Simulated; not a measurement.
Records of electronic-structure calculations.

```cif
data_kau7
_symmetry_space_group_name_H-M 'P 1'
_symmetry_Int_Tables_number 1
_cell_length_a 5.7700
_cell_length_b 2.8850
_cell_length_c 25.4388
_cell_angle_alpha 90.000
_cell_angle_beta 90.000
_cell_angle_gamma 60.000
_cell_volume 366.73
loop_
_atom_site_label
_atom_site_type_symbol
_atom_site_fract_x
_atom_site_fract_y
_atom_site_fract_z
_atom_site_occupancy
Au1 Au 0.00000 0.00000 0.33414 1
Au2 Au 0.50000 0.00000 0.33414 1
Au3 Au 0.16667 0.33333 0.42673 1
Au4 Au 0.66667 0.33333 0.42673 1
Au5 Au 0.33994 0.65942 0.52219 1
Au6 Au 0.82979 0.66990 0.52104 1
Au7 Au 0.99675 0.00321 0.61203 1
K8 K 0.49692 0.00289 0.65835 1
_calc_subject 'Simulated STM of Au(111)-(2x1)-K surface alloy'
_calc_method 'plane-wave DFT, PBE-D3(BJ), built-in PAW; Tersoff-Hamann images (and 3 further levels or steps)'
_calc_program 'unnamed code'
_calc_settings_of_one_run 'cutoff 420 eV, 12×24×1 k-mesh, Fermi-Dirac occupations, smearing width 0.05 eV, surface Au(111)-(2x1)-K surface alloy, biases (-0.1, -0.5, -1, 0.1, 0.5, 1) V, heights (3.5) Å, PAW set soft 2'
_calc_cost '6 runs, 12 min in all on 4 threads of Arm Neoverse V2, shared host (the runs of this entry)'
_calc_notes 'The program’s warnings: xc potential rough in thin density. Windows of 0.1 eV or less hold few states of the mesh, so their images are sensitive to sampling. The in-plane cell was held at the value typed in, not relaxed. Spin-orbit coupling is left out, which matters for the bands of elements this heavy.'
_calc_work_function '1.84 eV'
_calc_filled_states_sample_bias_minus_0p1_v_setpoint_the_mean_density_at_3p5_a 'corrugation 0.070 Å, highest 1.4 Å off the nearest upper atom (K)'
_calc_filled_states_sample_bias_minus_0p5_v_setpoint_the_mean_density_at_3p5_a 'corrugation 0.044 Å, highest over Au'
_calc_filled_states_sample_bias_minus_1_v_setpoint_the_mean_density_at_3p5_a 'corrugation 0.066 Å, highest over Au'
_calc_empty_states_sample_bias_plus_0p1_v_setpoint_the_mean_density_at_3p5_a 'corrugation 0.082 Å, highest over Au'
_calc_empty_states_sample_bias_plus_0p5_v_setpoint_the_mean_density_at_3p5_a 'corrugation 0.085 Å, highest 1.5 Å off the nearest upper atom (K)'
```

[Logs are printed without paths, hosts, clocks, repeated set-up lines and the standing remarks that a program may print on its own settings, such as how far it seeks lower states.]

[Hosts, paths, dates, database ids (printed as entryN), source tags and the programs' standing remarks are cut or masked in the printed files.]
